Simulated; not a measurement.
Entries from a set of simulations; values are calculated unless marked as measured.

```xyz
7
Lattice="-2.070 2.070 5.961 2.070 -2.070 5.961 2.070 2.070 -5.961" Properties=species:S:1:pos:R:3 pbc="T T T" subject="A hypothetical structure for Na2GaF4" method="DFT, PBEsol, plane-wave PAW, files of the set soft_1, scalar-relativistic, no spin, cell and ions relaxed at zero pressure; PAW set soft_1 (and 1 further level or step)" program="unnamed code" settings_of_one_run="cutoff 420 eV, 10×10×10 k-mesh, Fermi-Dirac occupations, smearing width 0.05 eV, PAW set soft 1" cost="2 runs, 48 s in all on 4 threads of Intel Xeon Platinum 8488C (Sapphire Rapids), shared host (the runs of this entry)" notes="This run has no spin polarisation although its electron count is odd. Bands cross the Fermi level, so it is a metal or semimetal at this level. The electron count is odd, which forces that without spin polarisation or a larger cell." space_group_relaxed="I4/mmm" conventional_cell="a = 4.140, b = 4.140, c = 11.922 Å; α = 90.0°, β = 90.0°, γ = 90.0°" volume_per_atom="14.60 Å³ (guess 12.86)"
Ga    0.000    0.000    0.000
Na    0.000    0.000    7.697
Na    0.000    0.000    4.225
F     2.070    0.000    0.000
F     0.000    2.070    0.000
F     0.000    0.000    9.880
F     0.000    0.000    2.043
```

[Logs are printed without paths, hosts, clocks, repeated set-up lines and the standing remarks that a program may print on its own settings, such as how far it seeks lower states.]

[Hosts, paths, dates, database ids (printed as entryN), source tags and the programs' standing remarks are cut or masked in the printed files.]
